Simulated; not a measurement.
# AlN (P6_3mc):Mg_Al-H (0), local modes and isotope shifts

Which modes are local to Mg_Al-H in AlN (P6_3mc), and how do they shift with mass?

Program: an electronic-structure code. Level of theory: plane-wave PAW DFT, LDA; finite-displacement force constants among the atoms nearest to a defect, the others at rest. Results are calculated unless marked as measured.

**1. The starting structure**

The cell holds 73 atoms: 35 Al, 36 N, 1 Mg and 1 H. Cell: a = 9.266 Å, b = 9.266 Å, c = 9.887 Å, α = 90.0°, β = 90.0°, γ = 120.0°. It derives from AlN (space group P6_3mc). Nearest the centre at fractional (0.222, 0.444, 0.440): N12 at 0.27 Å, H73 at 1.31 Å, Mg34 at 1.85 Å, Al10 at 1.99 Å, Al2 at 1.99 Å, Al9 at 2.04 Å, N11 at 3.06 Å, N3 at 3.06 Å.

Structure file:

```xyz
73
Lattice="9.2663 0.0000 0.0000 -4.6332 8.0249 0.0000 0.0000 0.0000 9.8865" Properties=species:S:1:pos:R:3 pbc="T T T"
Al    1.5609    0.8917    2.4519
Al    0.0417    1.6836    4.9933
N     0.0129    1.7708    1.8639
N     1.5704    0.8861    4.3527
Al    1.5671    0.8860    7.4137
Al    0.0074    1.7639    9.8641
N     0.0113    1.7787    6.8515
N     1.5571    0.8867    9.2958
Al    0.0258    3.5773    2.3046
Al   -1.6062    4.5379    4.9933
N    -1.5451    4.4693    1.8639
N    -0.2104    3.4409    4.2435
Al    0.0073    3.5666    7.4485
Al   -1.5539    4.4680    9.8641
N    -1.5391    4.4640    6.8515
N    -0.0056    3.5592    9.3426
Al   -1.5324    6.2495    2.4519
Al   -3.0839    7.1318    4.9302
N    -3.0812    7.1334    1.8833
N    -1.5325    6.2606    4.3527
Al   -1.5343    6.2577    7.4137
Al   -3.0837    7.1319    9.8766
N    -3.0828    7.1325    6.8204
N    -1.5386    6.2487    9.2958
Al    4.6413    0.8921    2.4616
Al    3.1201    1.7875    4.9288
N     3.0987    1.7741    1.8669
N     4.6460    0.8948    4.3512
Al    4.6422    0.8927    7.4025
Al    3.1028    1.7813    9.8710
N     3.0987    1.7790    6.8262
N     4.6468    0.8953    9.2926
Al    3.1168    3.5567    2.4559
Mg    1.5281    4.4446    4.8980
N     1.5726    4.4703    1.8730
N     3.1743    3.5044    4.3044
Al    3.0825    3.5673    7.4022
Al    1.5663    4.4667    9.8443
N     1.5265    4.4437    6.9335
N     3.1080    3.5603    9.3017
Al    1.5535    6.2645    2.4559
Al    0.0229    7.1519    4.9288
N     0.0007    7.1401    1.8669
N     1.5369    6.3404    4.3044
Al    1.5455    6.2294    7.4022
Al    0.0089    7.1400    9.8710
N     0.0049    7.1376    6.8262
N     1.5522    6.2550    9.3017
Al    7.7343    0.8783    2.4500
Al    6.1763    1.7784    4.9346
N     6.1926    1.7878    1.8881
N     7.7454    0.9016    4.3561
Al    7.7194    0.8810    7.4066
Al    6.1856    1.7837    9.8764
N     6.1874    1.7848    6.8228
N     7.7256    0.8903    9.2931
Al    6.1758    3.5776    2.4500
Al    4.6224    4.4447    4.9191
N     4.6490    4.4675    1.8666
N     6.2015    3.5756    4.3561
Al    6.1707    3.5634    7.4066
Al    4.6407    4.4611    9.8672
N     4.6367    4.4552    6.8180
N     6.1818    3.5641    9.2932
Al    4.6405    6.2416    2.4580
Al    3.0753    7.1243    4.9191
N     3.1084    7.1360    1.8666
N     4.6399    6.2412    4.3529
Al    4.6350    6.2384    7.3921
Al    3.0987    7.1320    9.8672
N     3.0916    7.1315    6.8180
N     4.6428    6.2429    9.2856
H    -1.0717    2.9438    3.9343
```

The cell's shortest repeat is 9.3 Å.

**2. Vibrational modes, charge 0**

Forces under small displacements give the force constants. A mode that lives on the defect needs only the atoms around it, at up to six displacements each.

The 5 atoms nearest to the defect's starting centre are displaced in turn, the others stay at rest.

The choice cuts a shell of neighbours at 2.04 Å, so modes on the outermost atoms depend on the cut, which can also split degenerate modes.

phon.q0/input.yaml reads:

```yaml
crystal:
  lattice:
    - [9.26631342, 0.0, 0.0]
    - [-4.63315671, 8.02486282, 0.0]
    - [0.0, 0.0, 9.8865429]
  atoms:
    - { symbol: Al, position: [0.22400274798, 0.11111768368, 0.24800733692] }
    - { symbol: Al, position: [0.10939809968, 0.20980046587, 0.50506176267] }
    - { symbol: "N", position: [0.11172616291, 0.22066930241, 0.18852482191] }
    - { symbol: "N", position: [0.22469012579, 0.11042501141, 0.44026570477] }
    - { symbol: Al, position: [0.22431731348, 0.11040118454, 0.74988133901] }
    - { symbol: Al, position: [0.11069446954, 0.21980104183, 0.99773391725] }
    - { symbol: "N", position: [0.1120406092, 0.22165219058, 0.69300861298] }
    - { symbol: "N", position: [0.22329328674, 0.11049991501, 0.94025113107] }
    - { symbol: Al, position: [0.22567561185, 0.4457763848, 0.23310711059] }
    - { symbol: Al, position: [0.10939925851, 0.56547792366, 0.50506363722] }
    - { symbol: "N", position: [0.11172524279, 0.55693344401, 0.18852477101] }
    - { symbol: "N", position: [0.19167946021, 0.42877919922, 0.42922251852] }
    - { symbol: Al, position: [0.22300472334, 0.44444123511, 0.75339587478] }
    - { symbol: Al, position: [0.1106943401, 0.5567713706, 0.99773375161] }
    - { symbol: "N", position: [0.11204030603, 0.55626631221, 0.69300985655] }
    - { symbol: "N", position: [0.22115330701, 0.44351550793, 0.94498174677] }
    - { symbol: Al, position: [0.22400306494, 0.77876258917, 0.2480072375] }
    - { symbol: Al, position: [0.11155316919, 0.88871534939, 0.49867521493] }
    - { symbol: "N", position: [0.11194273054, 0.88890998135, 0.19048864982] }
    - { symbol: "N", position: [0.22469174229, 0.78014422455, 0.44026579268] }
    - { symbol: Al, position: [0.22431734313, 0.77979440973, 0.74988174033] }
    - { symbol: Al, position: [0.11157278626, 0.88872540584, 0.99899067566] }
    - { symbol: "N", position: [0.11171202958, 0.88879477067, 0.68986797456] }
    - { symbol: "N", position: [0.22329360556, 0.77867141941, 0.94025142802] }
    - { symbol: Al, position: [0.55646364396, 0.11117116308, 0.2489886504] }
    - { symbol: Al, position: [0.44808086053, 0.22274089047, 0.49853196791] }
    - { symbol: "N", position: [0.44494591858, 0.22107380144, 0.18883382364] }
    - { symbol: "N", position: [0.55714114344, 0.1115094153, 0.44011321831] }
    - { symbol: Al, position: [0.55659846549, 0.11123860813, 0.74874158624] }
    - { symbol: Al, position: [0.44583084294, 0.22197584082, 0.99842623379] }
    - { symbol: "N", position: [0.44524416138, 0.22168337659, 0.69045721109] }
    - { symbol: "N", position: [0.55724886078, 0.11156360954, 0.9399224693] }
    - { symbol: Al, position: [0.55796502501, 0.44321007303, 0.24840387583] }
    - { symbol: Mg, position: [0.44183315282, 0.55385394465, 0.49542575819] }
    - { symbol: "N", position: [0.44823662542, 0.55705788094, 0.18944985739] }
    - { symbol: "N", position: [0.56090642358, 0.43669411098, 0.43538340682] }
    - { symbol: Al, position: [0.55491537636, 0.44452743794, 0.74871190899] }
    - { symbol: Al, position: [0.44734140652, 0.55661021348, 0.99572756501] }
    - { symbol: "N", position: [0.4416017205, 0.55374065289, 0.70130262977] }
    - { symbol: "N", position: [0.55723312511, 0.44365674802, 0.94084606946] }
    - { symbol: Al, position: [0.55796581215, 0.78063432373, 0.24840463029] }
    - { symbol: Al, position: [0.44808283607, 0.89121659256, 0.49853211584] }
    - { symbol: "N", position: [0.44494627603, 0.88975068136, 0.18883372526] }
    - { symbol: "N", position: [0.56090842163, 0.79009128984, 0.4353837403] }
    - { symbol: Al, position: [0.554915756, 0.77626671507, 0.74871248219] }
    - { symbol: Al, position: [0.44583116391, 0.88973349069, 0.99842635458] }
    - { symbol: "N", position: [0.44524455172, 0.8894395866, 0.69045770703] }
    - { symbol: "N", position: [0.5572337561, 0.77945533427, 0.94084648258] }
    - { symbol: Al, position: [0.88939293279, 0.10945160129, 0.24781494811] }
    - { symbol: Al, position: [0.77734180661, 0.22161073154, 0.4991197088] }
    - { symbol: "N", position: [0.77967565965, 0.22277711011, 0.19097806689] }
    - { symbol: "N", position: [0.89203795456, 0.11235380111, 0.4406122066] }
    - { symbol: Al, position: [0.88795066037, 0.10978717497, 0.74915578113] }
    - { symbol: Al, position: [0.77866921576, 0.22227374567, 0.99897758548] }
    - { symbol: "N", position: [0.77893640255, 0.22240745397, 0.69010962161] }
    - { symbol: "N", position: [0.88919811962, 0.11094244127, 0.93997958684] }
    - { symbol: Al, position: [0.88939196983, 0.44582006604, 0.24781447872] }
    - { symbol: Al, position: [0.77576696143, 0.55386593424, 0.4975524423] }
    - { symbol: "N", position: [0.78006618513, 0.55671135622, 0.18880104614] }
    - { symbol: "N", position: [0.89203896358, 0.44556391216, 0.44061235418] }
    - { symbol: Al, position: [0.88795029905, 0.44404132907, 0.74915611959] }
    - { symbol: Al, position: [0.77877129506, 0.55591007627, 0.99804740979] }
    - { symbol: "N", position: [0.77797326423, 0.5551763634, 0.68962183154] }
    - { symbol: "N", position: [0.88919768487, 0.44413404122, 0.93997978838] }
    - { symbol: Al, position: [0.8896871836, 0.77778311899, 0.24862070678] }
    - { symbol: Al, position: [0.77576867794, 0.88778125458, 0.49755258711] }
    - { symbol: "N", position: [0.78006672585, 0.88923425056, 0.18880116348] }
    - { symbol: "N", position: [0.88959763013, 0.77773796046, 0.44028638553] }
    - { symbol: Al, position: [0.88888630204, 0.77738211976, 0.74769421702] }
    - { symbol: Al, position: [0.7787717591, 0.88874028937, 0.9980477354] }
    - { symbol: "N", position: [0.77797349778, 0.88867523557, 0.68962208927] }
    - { symbol: "N", position: [0.89001749972, 0.77794798792, 0.93922101559] }
    - { symbol: H, position: [0.0677631655, 0.36682931031, 0.39794914647] }
  host:
    repeats: [3, 3, 2]
    atoms:
      - { symbol: Al, position: [0.66666667, 0.33333333, 0.49700755] }
      - { symbol: Al, position: [0.33333333, 0.66666667, 0.99700755] }
      - { symbol: "N", position: [0.33333333, 0.66666667, 0.37899245] }
      - { symbol: "N", position: [0.66666667, 0.33333333, 0.87899245] }
basis:
  ecutwfc: 420
  xc_grid: 2
hamiltonian:
  xc: lda
kpoints:
  mp_grid: { grid: [1, 1, 1] }
scf:
  occupations: { method: fermi_dirac, width: 0.01 }
  max_iter: 100
output: {}
checkpoint:
  read: "../q0.relax_smeared.run"
  write: "../phon.q0.run"
  compress: false
  write_wavefunctions: false
  write_every: 100000
phonons:
  supercell: [1, 1, 1]
  displaced_sites: [1, 9, 11, 33, 72]
```

The run is started by

```bash
dft run input.yaml --threads 4 --pin off --max-ram 7536MiB --backend cpu --events-out ev --progress --plain --runs-dir out
```

Numbers of over 12 decimals in the logs are rounded to 6 here.

Log:

```text
[... repeated set-up lines and file paths are left out, and long positions are rounded to six places ...]
Warning: the atoms were moved onto the symmetric positions of the space group found under crystal.symmetry.tolerance 1.0e-5 (fractional; [...]
Warning: checkpoint.read: the run can stay near the saved state's solution: 3 site(s) moved relative to the saved geometry (max |Δs| = 8.461e-6 fractional); [...]
Engine: dft, x86_64-unknown-linux-gnu
Pseudopotentials: kind: paw
Pseudopotential: Al, paw, valence charge 3, recommended cutoff 420 eV (normal), Al.paw
Pseudopotential: N, paw, valence charge 5, recommended cutoff 420 eV (normal), N.paw
Pseudopotential: Mg, paw, valence charge 10, recommended cutoff 420 eV (normal), Mg.paw
Pseudopotential: H, paw, valence charge 1, recommended cutoff 420 eV (normal), H.paw
Functional definition: SPW92
  exchange = slater_x
  correlation = pw_c
Crystal: 73 atoms, lattice volume = 735.172 Å³
Basis set: ecut = 420 eV, 14445 PW (Γ), exchange–correlation on 128×128×144 points (8 copies of the dense FFT grid, shifted against one another)
Bands: 221, of which v1, the nominal top of the filled ones, is band 148 counted from 1 (147 counted from 0)
Symmetry: 2 space group operations
k-points: 1
Non-local potential: Al, projectors of the file, l = 0: 2, l = 1: 2, l = 2: 1
Non-local potential: N, projectors of the file, l = 0: 2, l = 1: 2, l = 2: 1
Non-local potential: Mg, projectors of the file, l = 0: 3, l = 1: 2, l = 2: 1
Non-local potential: H, projectors of the file, l = 0: 2, l = 1: 1
PAW form: soft (Blöchl's): semilocal exchange-correlation on the pseudo side does not see the compensation charge
PAW frozen core: Al, regenerated for the run's functional, and the local potential with it (the file was generated under x = pbe(κ = 0.804, μ = 0.219515), c = pbe(β = 0.066725))
PAW frozen core: N, regenerated for the run's functional, and the local potential with it (the file was generated under x = pbe(κ = 0.804, μ = 0.219515), c = pbe(β = 0.066725))
PAW frozen core: Mg, regenerated for the run's functional, and the local potential with it (the file was generated under x = pbe(κ = 0.804, μ = 0.219515), c = pbe(β = 0.066725))
PAW one-centre angular grid: Al, 110 points (default); XC on 64 Gauss nodes
PAW one-centre angular grid: N, 110 points (default); XC on 64 Gauss nodes
PAW one-centre angular grid: Mg, 110 points (default); XC on 64 Gauss nodes
PAW one-centre angular grid: H, 110 points (default); XC on 64 Gauss nodes
Initial density: read from a saved state, or passed on in memory by an earlier SCF of this step, an earlier step, the calling program or the single point that the run made first, carried with its atoms to this geometry
Initial wavefunctions: pseudopotential atomic-orbital guess
Functional: x = slater, c = lda
iter 1 solved again at ethr=6.96e-8 eV; its pass at ethr=3.10e-3 eV (dr2=2.06e-4 eV) is discarded
SCF iter   1: F=—  HF=-33433.642050 eV  |F-HF|=—  |Δ(HF+E_count)|=         —  Δρ=3.93e-6  dr2=9.73e-8  ethr=6.96e-8  ⟨swp⟩=10.0  Hψ=1755  notcnv=0  defer=2
preconditioner: auto → Resta (q_TF=auto, 2.344 Å⁻¹)  ε∞=4.1  [insulator: Δε(μ)=4.265 eV  Ē_g=13.145 eV  σ=0.010 eV  W_gap=1.00  n_scr=156 (ndim 8)  ℏωp=23.2 eV  f_vac=0.000  D(μ)=0.00/eV (n_scr^D=0)  ε∞_Penn≈4.1]
SCF iter   2: F=—  HF=-33433.642751 eV  |F-HF|=—  |Δ(HF+E_count)|=   7.01e-4  Δρ=2.19e-6  dr2=3.10e-8  ethr=3.29e-11  ⟨swp⟩=3.0  Hψ=549  notcnv=0  defer=1
SCF iter   3: F=—  HF=-33433.642751 eV  |F-HF|=—  |Δ(HF+E_count)|=   3.41e-9  Δρ=1.03e-6  dr2=8.46e-9  ethr=1.05e-11  ⟨swp⟩=2.0  Hψ=300  notcnv=0  defer=1
SCF iter   4: F=—  HF=-33433.642751 eV  |F-HF|=—  |Δ(HF+E_count)|=   2.07e-9  Δρ=2.30e-7  dr2=3.62e-10  ethr=2.86e-12  ⟨swp⟩=2.0  Hψ=296  notcnv=0  defer=1
[...]
SCF 4 converged in 8 iterations: F = -33433.642692 eV  dr2 = 1.09e-12
[...]
SCF 5 converged in 4 iterations: F = -33433.642701 eV  dr2 = 2.40e-12
[...]
SCF 6 converged in 8 iterations: F = -33433.642707 eV  dr2 = 3.52e-12
[...]
SCF 7 converged in 4 iterations: F = -33433.642684 eV  dr2 = 3.73e-12
[...]
SCF 8 converged in 8 iterations: F = -33433.642657 eV  dr2 = 6.10e-12
[...]
SCF 9 converged in 4 iterations: F = -33433.642657 eV  dr2 = 3.85e-12
[...]
SCF 10 converged in 8 iterations: F = -33433.642704 eV  dr2 = 5.37e-12
[...]
SCF 11 converged in 4 iterations: F = -33433.642724 eV  dr2 = 2.43e-12
[...]
SCF 12 converged in 9 iterations: F = -33433.642708 eV  dr2 = 9.41e-14
[...]
SCF 13 converged in 4 iterations: F = -33433.642709 eV  dr2 = 2.67e-12
[...]
SCF 14 converged in 8 iterations: F = -33433.642668 eV  dr2 = 2.95e-12
[...]
SCF 15 converged in 4 iterations: F = -33433.642672 eV  dr2 = 2.59e-12
[...]
SCF 16 converged in 8 iterations: F = -33433.642690 eV  dr2 = 2.65e-12
[...]
SCF 17 converged in 4 iterations: F = -33433.642688 eV  dr2 = 1.55e-12
[...]
SCF 18 converged in 8 iterations: F = -33433.642674 eV  dr2 = 3.20e-12
[...]
SCF 19 converged in 4 iterations: F = -33433.642685 eV  dr2 = 2.17e-12
SCF converged after 5 iterations
Free energy (F): -33433.642751 eV
Harris-Foulkes:  -33433.642751 eV  (|F-HF|=2.18e-11)
Internal energy: -33433.642751 eV  (E = F + TS)
E sigma→0 (E₀):  -33433.642751 eV
Fermi energy:    9.407498 eV
--- Per-component energies (eV) ---
  E_band       = 229.677529
  E_kinetic    = 5842.254050
  E_local      = -9852.716490  (includes V_loc(G=0)·N_el)
  E_nonlocal   = 2160.382643
  E_hartree    = 3453.099431
  E_xc         = -3632.175526
  E_vxc        = -3908.737984  (∫ρ·V_xc dr)
  E_paw        = -20066.003937  (= ΣΔE_a)
  E_vpaw       = -917.705577  (= ΣTr[D̂ρ^β])
  E_aug_tail   = 0.002073  (compensation charges beyond the density's cutoff)
  E_ewald      = -11343.467139
  E_core_change = 4.982143  (= ΣΔE_core)
  E_smearing   = -0.000000  (= −TS)
  E_closure    = -0.000000  (closes the sum)
  Σ components = -33433.642751   (vs F -33433.642751, Δ=0.00e0)
--- Forces (eV/Å), atoms counted from 1 ---
  atom   1  Al    -0.00041534     0.00022219    -0.00059229
  atom   2  Al    -0.00082788     0.00052717    -0.00200686
  atom   3  N      0.00034063    -0.00050033    -0.00006348
  [... 5 atoms left out ...]
  atom   9  Al    -0.00037545    -0.00021677     0.00234553
  atom  10  Al     0.00004260    -0.00098055    -0.00200686
  atom  11  N     -0.00026298     0.00054516    -0.00006348
  atom  12  N     -0.00002665    -0.00001539     0.00443693
  [... 21 atoms left out ...]
  atom  34  Mg    -0.00026177    -0.00015113    -0.00391957
  atom  35  N      0.00050872     0.00029371     0.00133613
  [... 24 atoms left out ...]
  atom  60  N     -0.00052185     0.00040091     0.00017461
  [... 12 atoms left out ...]
  atom  73  H     -0.00219175    -0.00126541    -0.00120254
  max |Σ_I F_I| component: 3.09e-6 eV/Å
--- Band table (eV) ---
  k-point 0: bands = ["-64.7108", "-32.1929", "-32.1348", "-32.1246", [... 213 left out ...] "17.7192", "17.8557", "18.2084", "18.2474"]
--- Phonons: 18 displaced members + reference (amplitude 0.0025 Å, Σ member SCF iterations 109) ---
  symmetry images taken by strict's conditions (phonons.symmetry_images: auto; settled by no image being taken that strict refuses)
  force constants formed among 5 of 73 sites (Al 1, Al 9, N 11, Mg 33, H 72); the other 68 at rest. The modes move the named sites alone.
  the frequencies, the zero-point energy and the sums are of the block with the acoustic sum rule laid on its rows. Row sums over every site: 1.4e-4 eV/Å² at the most
  transpose residual: 1.4e-4 eV/Å²
  largest component of a force at the reference: 4.4e-3 eV/Å on a named site, 2.3e-3 eV/Å on a site at rest
  frequencies among the named sites at Γ of the cell (cm⁻¹): 306.70 325.35 373.35 419.64 425.52 445.78 454.56 484.40 494.50 532.15 583.63 634.03 976.69 986.39 3150.56
  unstable modes among the named sites: 0
  frequencies as built, with no sum rule (cm⁻¹): 306.69 325.35 373.35 419.64 425.52 445.78 454.56 484.40 494.50 532.15 583.63 634.03 976.68 986.37 3150.55
  zero-point energy: 0.656697 eV/cell   skipped modes (ω ≤ 0): 0
  not written: the harmonic force-constant file, the file of eigenvectors (these modes' are written with the force constants), the density of states and the dispersion, which are of every site
```

Elapsed: 20 s, on 4 threads of AMD EPYC 9R45, shared host; peak memory 0.87 GiB.

Frequencies (cm⁻¹): 307, 325, 373, 420, 426, 446, 455, 484, 494, 532, 584, 634, 977, 986, 3151.

The highest modes, neighbours within 0.3 cm⁻¹ together, with the atoms that hold the largest share of the mass-weighted motion:

| mode (cm⁻¹) | modes | mostly on | share |
| --- | --- | --- | --- |
| 3151 | 1 | H73 | 0.94 |
| 986 | 1 | H73 | 0.96 |
| 977 | 1 | H73 | 0.92 |
| 634 | 1 | N12 | 0.80 |
| 584 | 1 | N12 | 0.69 |
| 532 | 1 | N12 and 2 Al | 0.92 |
| 494 | 1 | 2 Al atoms | 0.82 |
| 484 | 1 | 2 Al atoms | 0.95 |
| 455 | 1 | 2 Al atoms | 0.60 |
| 446 | 1 | 2 Al atoms | 0.85 |
| 426 | 1 | 2 Al atoms | 0.61 |
| 420 | 1 | Mg34 | 0.83 |

Displacements in the mode at 3151 cm⁻¹, the longest set to 1:

```
atom      x      y      z
 H73  -0.82  -0.47  -0.32
 N12   0.06   0.03   0.02
```

The same force constants with one atom's mass changed (harmonic; one of equivalent atoms and modes; a selection: the three modes with most weight on each atom were tried, and rows pass where the shift fits the atom's share). 0.113 u is the muon, whose zero-point motion makes the harmonic value poor.

```csv
atom,mass (u),new mass (u),mode (cm⁻¹),with the new mass (cm⁻¹),old over new
H73,1.008,0.113,3151,9129,0.345
H73,1.008,0.113,986,2898,0.340
H73,1.008,0.113,977,2822,0.346
H73,1.008,2.014,3151,2300,1.370
H73,1.008,2.014,986,720,1.370
H73,1.008,2.014,977,724,1.350
H73,1.008,3.016,3151,1938,1.625
H73,1.008,3.016,986,626,1.576
H73,1.008,3.016,977,626,1.560
Mg34,24.305,25.983,420,408,1.029
Mg34,24.305,25.983,373,362,1.032
Mg34,24.305,25.983,307,298,1.029
N12,14.007,15.000,634,617,1.028
N12,14.007,15.000,584,570,1.023
N12,14.007,15.000,532,526,1.013
```

**3. What came out**

```yaml
atoms_displaced: 5
highest_modes: 3151, 986, 977, 634 cm⁻¹
highest_mode_lies_on: H73, share 0.94
```

The highest mode among the displaced atoms lies at 3151 cm⁻¹, with a share of 0.94 on H73. More than 3 % above the host's highest zone-centre mode (945 cm⁻¹, from a linear-response run of the host's unit cell, which may be at another functional or a lower cutoff, so it is good to some per cent) lie 3151 cm⁻¹ (H73), 986 cm⁻¹ (H73), 977 cm⁻¹ (H73). A mode above the host's spectrum can't spread into the crystal, and holding atoms can only lower the highest mode, so that one is local unless the host has higher modes off the zone centre. In the relaxed cell the nearest neighbours of H73 are N12 at 1.04 Å, Al10 at 1.99 Å and Al2 at 1.99 Å. Deuterium moves the 3151 cm⁻¹ mode to 2300 cm⁻¹, a ratio of 1.370 against √2 = 1.414 for a hydrogen on a fixed wall. These values are harmonic: anharmonicity lowers a free stretch of hydrogen by some per cent, and for hydrogen in a short hydrogen bond or a bridge it is much larger. Limits: harmonic modes at zero temperature, the far atoms held, one cell of 73 atoms sampled at the zone centre, and LDA's own bond lengths, which move frequencies by a few per cent.

[Logs are printed without paths, hosts, clocks, repeated set-up lines and the standing remarks that a program may print on its own settings, such as how far it seeks lower states.]

[Hosts, paths, dates, database ids (printed as entryN), source tags and the programs' standing remarks are cut or masked in the printed files.]

[For some hosts the program warned that the k-mesh of the response run may be too coarse for force constants and the static dielectric constant; such warnings are not shown here.]
